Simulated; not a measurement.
# Amorphous P2O5: valence band and core levels, part 2 of 8

Wanted: XPS lines and valence band of amorphous P2O5, from a random start taken through short hot and cool dynamics.

DFT, LDA, plane-wave PAW, scalar-relativistic; PAW set soft_1.

So far: Set-up; Relaxation.

## (3) Dynamics at 2200 K

A short run with the thermostat set to 2200 K, starting from rest and too brief to equilibrate, lets the random network rearrange; the cutoff and mesh are cut down, since only a plausible structure is wanted. It starts from the last accepted geometry of the run before, which hadn't met its force target.

input.yaml

```yaml
crystal:
  lattice:
    - [8.0021123921, 0.0, 0.0]
    - [0.0, 8.0021123921, 0.0]
    - [0.0, 0.0, 8.0021123921]
  atoms:
    - { symbol: P, position: [0.79632573, 0.80709439, 0.49174615] }
    - { symbol: P, position: [0.38260972, 0.10106756, 0.39493097] }
    - { symbol: P, position: [0.35490379, 0.14381815, -0.0631467] }
    - { symbol: P, position: [1.14010583, 0.71745131, 0.49303094] }
    - { symbol: P, position: [0.82116155, 0.45776438, 0.52264125] }
    - { symbol: P, position: [0.70185967, 0.13109776, 0.61490913] }
    - { symbol: P, position: [0.64783007, 0.87840581, 0.25625958] }
    - { symbol: P, position: [0.94136181, 0.78787921, 0.05294315] }
    - { symbol: P, position: [0.93221885, 0.48232514, 0.10896885] }
    - { symbol: P, position: [0.72092127, 0.40601717, 0.83020066] }
    - { symbol: O, position: [0.1710782, 0.25685793, 0.82768458] }
    - { symbol: O, position: [0.5855144, 0.45857079, -0.05917138] }
    - { symbol: O, position: [0.9016503, 0.42174464, 0.91518172] }
    - { symbol: O, position: [0.29077372, 0.96338337, 0.47355896] }
    - { symbol: O, position: [0.20503124, 0.70825474, 0.66545779] }
    - { symbol: O, position: [0.80104573, 0.39189627, 0.21125134] }
    - { symbol: O, position: [0.77849781, 0.95813763, 0.63754866] }
    - { symbol: O, position: [0.69367759, 0.20054542, 0.79577575] }
    - { symbol: O, position: [0.5168409, 1.02144654, 0.25471637] }
    - { symbol: O, position: [0.70311009, 0.8261746, 1.08516759] }
    - { symbol: O, position: [0.82668959, 0.24185564, 0.5198761] }
    - { symbol: O, position: [-0.04247678, 0.80988415, 0.87214759] }
    - { symbol: O, position: [0.20731713, 0.66165766, 0.33127215] }
    - { symbol: O, position: [-0.00230277, -0.09209031, 0.18268026] }
    - { symbol: O, position: [0.3440544, 0.96755664, 0.88655553] }
    - { symbol: O, position: [0.42884551, 0.4564421, 0.61241467] }
    - { symbol: O, position: [0.4114826, 0.56374639, 0.7123559] }
    - { symbol: O, position: [0.13829723, 0.21211986, -0.01411677] }
    - { symbol: O, position: [0.20825788, 0.49963257, 0.90671096] }
    - { symbol: O, position: [0.32064221, 0.25578584, 0.32280189] }
    - { symbol: O, position: [0.56802789, 0.71213821, 0.34860358] }
    - { symbol: O, position: [0.58981813, 0.76368785, 0.52166625] }
    - { symbol: O, position: [0.19896034, 0.46161186, 0.05341202] }
    - { symbol: O, position: [0.00576385, 0.49346945, 0.52685651] }
    - { symbol: O, position: [0.53129496, 0.16349158, 0.53859266] }
kpoints:
  mp_grid: { grid: [1, 1, 1] }
scf:
  occupations: { method: fermi_dirac, width: 0.1 }
  n_extra_bands: 23
hamiltonian:
  xc: lda
  pseudopotentials: { kind: paw, paw: { folder: soft_1 }, xc_functional: pbe }
output:
  forces: true
basis:
  ecutwfc: 320
md:
  timestep: 1.5
  n_steps: 495
  ensemble: nvt_langevin
  temperature: 2200
  seed: 1
```

Started as:

```console
dft run input.yaml --threads 8 --pin off --max-ram 23552MiB --backend cpu --events-out ev --progress --plain --runs-dir out
```

Numbers of over 12 decimals in the logs are rounded to 6 here.

What it wrote:

```text
Warning: md: disabling space-group detection — thermal motion breaks the input geometry's symmetry, so no spatial operation reduces the k-mesh or symmetrises the density; time reversal is kept, so that k and −k are solved as one point where they differ and the mesh holds both, and exact exchange and, on two spinor components, a DFT+U term hold to it where the run has them: on two components no moment then forms, and  [...]
[...]
Crystal: 35 atoms, lattice volume = 512.406 Å³
Basis set: ecut = 320 eV, 6667 PW (Γ)
Bands: 123, of which v1, the nominal top of the filled ones, is band 100 counted from 1 (99 counted from 0)
Symmetry: 1 space group operations
k-points: 1
[...]
SCF iter   1: F=—  HF=-21126.619263 eV  |F-HF|=—  |Δ(HF+E_count)|=         —  Δρ=1.14e-1  dr2=9.09e1  ethr=3.10e-3  ⟨swp⟩=8.0  Hψ=652  notcnv=0  defer=2
[...]
SCF iter  21: F=-21107.937718 eV  HF=-21107.937718 eV  |F-HF|=1.75e-8  |Δ(HF+E_count)|=   5.67e-9  Δρ=1.99e-6  dr2=2.20e-8  ethr=1.75e-11  ⟨swp⟩=5.0  Hψ=407  notcnv=0
SCF 1 converged in 21 iterations: F = -21107.937718 eV  dr2 = 2.20e-8
[...]
md step     0: t =     0.00 fs  T =     0.0 K  F+E_penalty+E_count = -21107.93771842 eV  E_kin = 0.000000 eV  (21 SCF iters)
[...]
SCF iter  13: F=-21107.941884 eV  HF=-21107.941884 eV  |F-HF|=9.21e-9  |Δ(HF+E_count)|=   9.21e-9  Δρ=1.77e-6  dr2=1.35e-8  ethr=1.75e-11  ⟨swp⟩=3.0  Hψ=492  notcnv=0
SCF 2 converged in 13 iterations: F = -21107.941884 eV  dr2 = 1.35e-8
md step     1: t =     1.50 fs  T =    64.4 K  F+E_penalty+E_count = -21107.94188420 eV  E_kin = 0.291472 eV  (13 SCF iters)
[...]
SCF iter  13: F=-21107.946321 eV  HF=-21107.946321 eV  |F-HF|=8.53e-9  |Δ(HF+E_count)|=   4.45e-9  Δρ=2.28e-6  dr2=1.69e-8  ethr=1.75e-11  ⟨swp⟩=4.0  Hψ=532  notcnv=0
SCF 3 converged in 13 iterations: F = -21107.946321 eV  dr2 = 1.69e-8
md step     2: t =     3.00 fs  T =   140.3 K  F+E_penalty+E_count = -21107.94632147 eV  E_kin = 0.634747 eV  (13 SCF iters)
[... from here on, the SCF cycles and remarks between the steps are left out ...]
md step     3: t =     4.50 fs  T =   216.1 K  F+E_penalty+E_count = -21107.94470550 eV  E_kin = 0.977575 eV  (13 SCF iters)
md step     4: t =     6.00 fs  T =   267.4 K  F+E_penalty+E_count = -21107.94034346 eV  E_kin = 1.209902 eV  (13 SCF iters)
md step     5: t =     7.50 fs  T =   276.9 K  F+E_penalty+E_count = -21107.94340739 eV  E_kin = 1.252908 eV  (10 SCF iters)
md step     6: t =     9.00 fs  T =   374.5 K  F+E_penalty+E_count = -21107.94132736 eV  E_kin = 1.694234 eV  (13 SCF iters)
md step     7: t =    10.50 fs  T =   405.4 K  F+E_penalty+E_count = -21107.90639952 eV  E_kin = 1.834004 eV  (12 SCF iters)
md step     8: t =    12.00 fs  T =   447.4 K  F+E_penalty+E_count = -21107.86579058 eV  E_kin = 2.024195 eV  (12 SCF iters)
md step     9: t =    13.50 fs  T =   441.4 K  F+E_penalty+E_count = -21107.81900033 eV  E_kin = 1.997116 eV  (13 SCF iters)
md step    10: t =    15.00 fs  T =   385.9 K  F+E_penalty+E_count = -21107.76773211 eV  E_kin = 1.745983 eV  (13 SCF iters)
md step    11: t =    16.50 fs  T =   427.3 K  F+E_penalty+E_count = -21107.75500658 eV  E_kin = 1.933180 eV  (9 SCF iters)
md step    12: t =    18.00 fs  T =   489.3 K  F+E_penalty+E_count = -21107.78546251 eV  E_kin = 2.213520 eV  (12 SCF iters)
md step    13: t =    19.50 fs  T =   511.2 K  F+E_penalty+E_count = -21107.80661505 eV  E_kin = 2.312531 eV  (12 SCF iters)
md step    14: t =    21.00 fs  T =   526.9 K  F+E_penalty+E_count = -21107.77855536 eV  E_kin = 2.383844 eV  (12 SCF iters)
md step    15: t =    22.50 fs  T =   557.6 K  F+E_penalty+E_count = -21107.69259237 eV  E_kin = 2.522549 eV  (11 SCF iters)
md step    16: t =    24.00 fs  T =   555.1 K  F+E_penalty+E_count = -21107.56082994 eV  E_kin = 2.511140 eV  (12 SCF iters)
md step    17: t =    25.50 fs  T =   558.5 K  F+E_penalty+E_count = -21107.45724886 eV  E_kin = 2.526910 eV  (13 SCF iters)
md step    18: t =    27.00 fs  T =   670.1 K  F+E_penalty+E_count = -21107.41122826 eV  E_kin = 3.031504 eV  (13 SCF iters)
md step    19: t =    28.50 fs  T =   730.2 K  F+E_penalty+E_count = -21107.39858629 eV  E_kin = 3.303312 eV  (13 SCF iters)
md step    20: t =    30.00 fs  T =   823.9 K  F+E_penalty+E_count = -21107.43469839 eV  E_kin = 3.727453 eV  (15 SCF iters)
md step    21: t =    31.50 fs  T =   862.7 K  F+E_penalty+E_count = -21107.52628448 eV  E_kin = 3.902728 eV  (9 SCF iters)
md step    22: t =    33.00 fs  T =   870.5 K  F+E_penalty+E_count = -21107.63323585 eV  E_kin = 3.938038 eV  (13 SCF iters)
md step    23: t =    34.50 fs  T =   965.0 K  F+E_penalty+E_count = -21107.73828364 eV  E_kin = 4.365617 eV  (14 SCF iters)
md step    24: t =    36.00 fs  T =  1054.8 K  F+E_penalty+E_count = -21107.83149881 eV  E_kin = 4.772005 eV  (14 SCF iters)
md step    25: t =    37.50 fs  T =  1089.4 K  F+E_penalty+E_count = -21107.90457910 eV  E_kin = 4.928414 eV  (14 SCF iters)
md step    26: t =    39.00 fs  T =  1167.9 K  F+E_penalty+E_count = -21107.95028767 eV  E_kin = 5.283916 eV  (14 SCF iters)
md step    27: t =    40.50 fs  T =  1156.6 K  F+E_penalty+E_count = -21107.98917978 eV  E_kin = 5.232646 eV  (16 SCF iters)
md step    28: t =    42.00 fs  T =  1116.8 K  F+E_penalty+E_count = -21107.98513615 eV  E_kin = 5.052675 eV  (13 SCF iters)
md step    29: t =    43.50 fs  T =  1083.2 K  F+E_penalty+E_count = -21107.91523481 eV  E_kin = 4.900588 eV  (13 SCF iters)
md step    30: t =    45.00 fs  T =  1131.5 K  F+E_penalty+E_count = -21107.79800998 eV  E_kin = 5.119038 eV  (18 SCF iters)
md step    31: t =    46.50 fs  T =  1126.0 K  F+E_penalty+E_count = -21107.66342088 eV  E_kin = 5.094070 eV  (14 SCF iters)
md step    32: t =    48.00 fs  T =  1157.7 K  F+E_penalty+E_count = -21107.55729662 eV  E_kin = 5.237582 eV  (16 SCF iters)
md step    33: t =    49.50 fs  T =  1196.4 K  F+E_penalty+E_count = -21107.50536277 eV  E_kin = 5.412820 eV  (15 SCF iters)
md step    34: t =    51.00 fs  T =  1348.9 K  F+E_penalty+E_count = -21107.49414856 eV  E_kin = 6.102514 eV  (15 SCF iters)
md step    35: t =    52.50 fs  T =  1356.2 K  F+E_penalty+E_count = -21107.44277640 eV  E_kin = 6.135644 eV  (15 SCF iters)
md step    36: t =    54.00 fs  T =  1317.0 K  F+E_penalty+E_count = -21107.29054159 eV  E_kin = 5.958103 eV  (13 SCF iters)
md step    37: t =    55.50 fs  T =  1369.9 K  F+E_penalty+E_count = -21107.06219471 eV  E_kin = 6.197502 eV  (15 SCF iters)
md step    38: t =    57.00 fs  T =  1237.3 K  F+E_penalty+E_count = -21106.85158222 eV  E_kin = 5.597638 eV  (15 SCF iters)
md step    39: t =    58.50 fs  T =  1311.6 K  F+E_penalty+E_count = -21106.69741798 eV  E_kin = 5.933852 eV  (15 SCF iters)
md step    40: t =    60.00 fs  T =  1320.2 K  F+E_penalty+E_count = -21106.53956140 eV  E_kin = 5.972910 eV  (17 SCF iters)
md step    41: t =    61.50 fs  T =  1228.3 K  F+E_penalty+E_count = -21106.38502879 eV  E_kin = 5.556979 eV  (16 SCF iters)
md step    42: t =    63.00 fs  T =  1208.0 K  F+E_penalty+E_count = -21106.22816697 eV  E_kin = 5.465286 eV  (14 SCF iters)
md step    43: t =    64.50 fs  T =  1207.2 K  F+E_penalty+E_count = -21106.04862518 eV  E_kin = 5.461717 eV  (14 SCF iters)
SCF iter   1: F=—  HF=-21105.856408 eV  |F-HF|=—  |Δ(HF+E_count)|=         —  Δρ=1.01e-3  dr2=2.75e-3  ethr=1.58e-5  ⟨swp⟩=7.0  Hψ=363  notcnv=0  defer=10
[...]
SCF iter  15: F=-21105.855699 eV  HF=-21105.855699 eV  |F-HF|=1.93e-8  |Δ(HF+E_count)|=   1.42e-9  Δρ=2.07e-6  dr2=2.20e-8  ethr=1.75e-11  ⟨swp⟩=5.0  Hψ=425  notcnv=0
SCF 45 converged in 15 iterations: F = -21105.855699 eV  dr2 = 2.20e-8
[...]
md step    44: t =    66.00 fs  T =  1160.7 K  F+E_penalty+E_count = -21105.85569924 eV  E_kin = 5.251238 eV  (15 SCF iters)
SCF iter   1: F=—  HF=-21105.718904 eV  |F-HF|=—  |Δ(HF+E_count)|=         —  Δρ=1.06e-3  dr2=3.93e-3  ethr=1.38e-5  ⟨swp⟩=5.0  Hψ=362  notcnv=0  defer=6
[...]
SCF iter  15: F=-21105.717941 eV  HF=-21105.717941 eV  |F-HF|=1.24e-8  |Δ(HF+E_count)|=  2.36e-10  Δρ=2.
```

Wall time 7.8 min (8 threads of Arm Neoverse V1, shared host); peak memory 0.34 GiB.

In the SCF lines HF is the Harris–Foulkes energy and dr2 the Hartree energy of the density residual, in eV; the loop may stop once dr2 is under the threshold and the program's other checks hold. Hψ counts applications of the Hamiltonian.

The trajectory, sampled:

```
time (fs)  T (K)  potential (meV/atom)
      0.0      0                   0.0
     49.5   1196                  12.4
     99.0   1507                  92.2
    148.5   2040                  85.3
    198.0   2095                  85.5
    247.5   2206                 -20.5
    297.0   2176                 -16.8
    346.5   2236                   6.6
    396.0   2642                 -64.3
    445.5   2828                -106.7
    495.0   3331                -262.7
    544.5   2362                -267.8
    594.0   2252                -252.7
    643.5   2332                -296.1
    693.0   2271                -330.9
    742.5   2246                -362.4
```

Mean square displacement at the end: P 1.3 Å², O 2.9 Å².

Positions (Å) and forces (eV/Å) at 742.5 fs:

```xyz
35
Lattice="8.002 0.000 0.000 0.000 8.002 0.000 0.000 0.000 8.002" Properties=species:S:1:pos:R:3:forces:R:3 pbc="T T T"
P     5.796    7.329    5.256    3.789   -2.425   -0.437
P     2.327    0.878    3.416    3.292   -0.671   -0.111
P     0.499    1.058    1.035    0.065    1.386   -2.414
P     8.790    6.721    4.555   -0.271   -0.017    5.574
P     7.286    3.718    3.964    3.638    4.103    1.546
P     4.680    2.040    4.707    1.991    0.187    5.738
P     4.560    6.660    2.652   -2.708    0.027   -0.084
P     6.160    6.962    0.951    2.048   -0.051   -1.501
P     7.712    3.687    0.890   -2.137    0.962    4.536
P     4.795    3.558    7.937    0.833    2.971   -2.456
O     2.243    3.512    5.796    0.251    0.423    0.783
O     4.554    3.020    1.221   -0.809   -2.183    2.858
O     6.565    4.358    8.300   -4.586    0.615   -3.823
O     1.641    8.285    4.578   -0.034    1.230   -0.034
O    -0.707    7.646    4.998   -0.307   -0.325    1.008
O     7.244    4.247    2.450    0.384   -2.037    1.841
O     5.169    8.457    4.445   -2.048    3.740   -0.185
O     4.500    2.103    6.295    0.659   -0.316   -4.829
O     3.391    7.844    2.772   -0.877    0.711    0.063
O     5.915    7.525   10.466   -1.858   -1.101   -0.628
O     5.872    3.062    4.275   -3.927   -2.895    0.158
O    -2.542    6.811    6.555   -1.136    0.080    1.052
O     0.375    6.644    3.220    0.384   -0.689   -5.883
O    -0.549   -0.002    0.977   -0.216   -2.939    0.357
O     1.346    8.985    7.863    0.490    0.664   -0.021
O     1.742    6.201    5.553   -1.331   -0.597   -0.665
O     4.650    5.910    3.937    0.433    0.925    0.504
O    -0.785    2.156    1.046    3.834    0.776    0.191
O     1.157    3.210    6.149    0.238    0.131    0.403
O     1.568    1.475    2.248   -1.354   -0.110   -0.265
O     4.383    6.008    1.259    0.522    1.293    2.543
O     7.190    5.060    4.862    0.402   -3.344   -1.905
O     0.902    4.409    0.642    3.995   -0.457   -0.835
O     0.489    2.763    4.297   -3.673    1.464   -1.898
O     3.302    2.151    3.957    0.022   -1.532   -1.184
```

The pair distribution g(r) has structure finer than the step of the table below, so its rows give means over 0.2 Å, whole bins alone (the curve runs from 0.0350 to 5.57 Å). Peaks (Å: height): O–O 1.16: 1.40, 2.56: 3.35, 3.89: 1.17, 4.52: 1.45, 4.66: 1.54, 4.87: 1.44; O–P 1.58: 8.09, 4.03: 1.92; P–P 2.35: 2.12, 2.91: 2.76, 3.12: 4.35, 4.24: 2.52, 4.66: 1.68, 4.94: 2.27, 5.43: 1.93.

From the last frames. Table of pair distribution g(r) by r; means over each step:

```
r (Å)     O–O     O–P    P–P
  0.8       0       0      0
  1.0  0.0513       0      0
  1.2   0.437  0.0127      0
  1.4       0    2.65      0
  1.6       0    6.67      0
  1.8       0    1.71      0
  2.0   0.133   0.346      0
  2.2   0.515   0.329  0.129
  2.4    1.54   0.319  0.612
  2.6    2.70   0.259  0.263
  2.8    1.81   0.433  0.738
  3.0   0.627   0.420   2.39
  3.2   0.741   0.737   1.69
  3.4   0.778    1.02  0.661
  3.6   0.770    1.15  0.800
  3.8   0.789    1.24  0.406
  4.0   0.832    1.58  0.595
  4.2   0.793    1.30   1.24
  4.4   0.960   0.991  0.558
  4.6    1.26    1.02   1.24
  4.8    1.26   0.923  0.866
  5.0    1.27   0.677   1.90
  5.2   0.993   0.854   1.51
  5.4    1.00   0.922   1.14
```

Beyond half the shortest lattice vector, 4.0 Å, g(r) counts periodic images.

This step gave:

| Item | Value |
| --- | --- |
| free energy | -21120.6234 eV |
| energy at zero smearing | -21120.4560 eV |
| smearing term TS | 0.3349 eV |
| Fermi energy | 3.382 eV |
| gap by band count | 0.09445 eV |
| symmetry operations | 1 |

(Part 2 of 8 ends here.)

[Logs are printed without paths, hosts, clocks, repeated set-up lines and the standing remarks that a program may print on its own settings, such as how far it seeks lower states.]

[Hosts, paths, dates, database ids (printed as entryN), source tags and the programs' standing remarks are cut or masked in the printed files.]

[Maps of the electrostatic potential energy from the program leave out the sawtooth potential of an applied field or a dipole correction, so their vacuum need not be flat; work functions include it.]
